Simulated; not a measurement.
Records of electronic-structure calculations.

### Mg2C (model cell, started as cuprite): phonons and vibrational spectra

It takes space group Pn-3m (No. 224, cubic). Conventional cell: a = 4.839 Å, b = 4.839 Å, c = 4.839 Å, α = 90.00°, β = 90.00°, γ = 90.00°. Nearest to C lie 4 Mg at 2.10 Å. Nearest to Mg lie 2 C at 2.10 Å. Farther neighbours are not listed.

- method: DFT PBE, scalar-relativistic, plane waves, PAW
- program: unnamed code
- settings of one run: cutoff 420 eV, 6×6×6 k-mesh, 2×2×2 q-mesh, Methfessel-Paxton occupations, smearing width 0.15 eV
- cost: 4 runs, 52 s in all on 8 threads of Arm Neoverse V1, shared host (the runs of this entry)
- notes: The structure was built from a prototype and need not be the compound’s stable phase. The program’s warnings: phonon interpolation lacks dipole term, phonon interpolation lacks quadrupole term and unresolved pair at count. With no gap, or one that is small against the smearing, the frequencies hang on the k mesh and the smearing, most of all near Kohn anomalies. The starting cell was built on a prototype and not taken from a measurement, so the phase need not exist. These are harmonic frequencies at zero temperature: anharmonic shifts, linewidths and thermal expansion are left out.
- space group after relaxation (within 0.01 Å): Pn-3m
- volume per atom: 18.9 Å³
- electronic character: no gap on this mesh
- highest optical mode at the zone centre (no LO-TO term): 608 cm⁻¹
- lowest optical zone-centre mode: -54.6 cm⁻¹
- lowest mode on the q mesh (acoustic modes at Γ apart): -54.6 cm⁻¹
- highest frequency on the path or at a solved wavevector: 626 cm⁻¹
- imaginary modes on the 2×2×2 q mesh: yes

Modes are clearly imaginary (beyond 10i cm⁻¹) at 3 of the 4 irreducible wavevectors, most at Γ (54.6i cm⁻¹), so this structure is not a minimum of the energy. The optical modes at Γ span -55 to 608 cm⁻¹ (negative means imaginary).

[Hosts, paths, dates, database ids (printed as entryN), source tags and the programs' standing remarks are cut or masked in the printed files.]
